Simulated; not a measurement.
Entries from a set of simulations; values are calculated unless marked as measured.

```yaml
crystal:
  lattice:
    - [-1.867, 1.867, 5.578]
    - [1.867, -1.867, 5.578]
    - [1.867, 1.867, -5.578]
  atoms:
    - { symbol: Cd, position: [0.0, 0.0, 0.0] }
    - { symbol: Rh, position: [0.25, 0.75, 0.5] }
    - { symbol: Rh, position: [0.75, 0.25, 0.5] }
    - { symbol: As, position: [0.37, 0.37, 0.0] }
    - { symbol: As, position: [0.63, 0.63, 0.0] }
kpoints:
  mp_grid: { grid: [10, 10, 10] }
scf:
  occupations: { method: fermi_dirac, width: 0.05 }
hamiltonian:
  xc: pbe
  pseudopotentials: { kind: paw, paw: { folder: soft_1 } }
relax:
  f_tol: 0.015
  max_steps: 70
  cell: {}
output:
  forces: true
  stress: true
# title: A hypothetical structure for CdAs2Rh2
# method: DFT, PBE, plane-wave PAW, files of the set soft_1, scalar-relativistic, no spin, cell and ions relaxed at zero pressure; PAW set soft_1
# program: unnamed code
# settings: cutoff 420 eV, 10×10×10 k-mesh, Fermi-Dirac occupations, smearing width 0.05 eV, PAW set soft 1
# cost: 1 run, 2.6 min in all on 4 threads of Arm Neoverse V1, shared host (the runs of this entry)
# notes: The runs have no spin, and magnetism wasn’t tested.
# space group, relaxed: I4/mmm
# conventional cell: a = 3.925, b = 3.925, c = 15.239 Å; α = 90.0°, β = 90.0°, γ = 90.0°
# volume per atom: 23.47 Å³ (guess 15.55)
```

[Logs are printed without paths, hosts, clocks, repeated set-up lines and the standing remarks that a program may print on its own settings, such as how far it seeks lower states.]

[Hosts, paths, dates, database ids (printed as entryN), source tags and the programs' standing remarks are cut or masked in the printed files.]
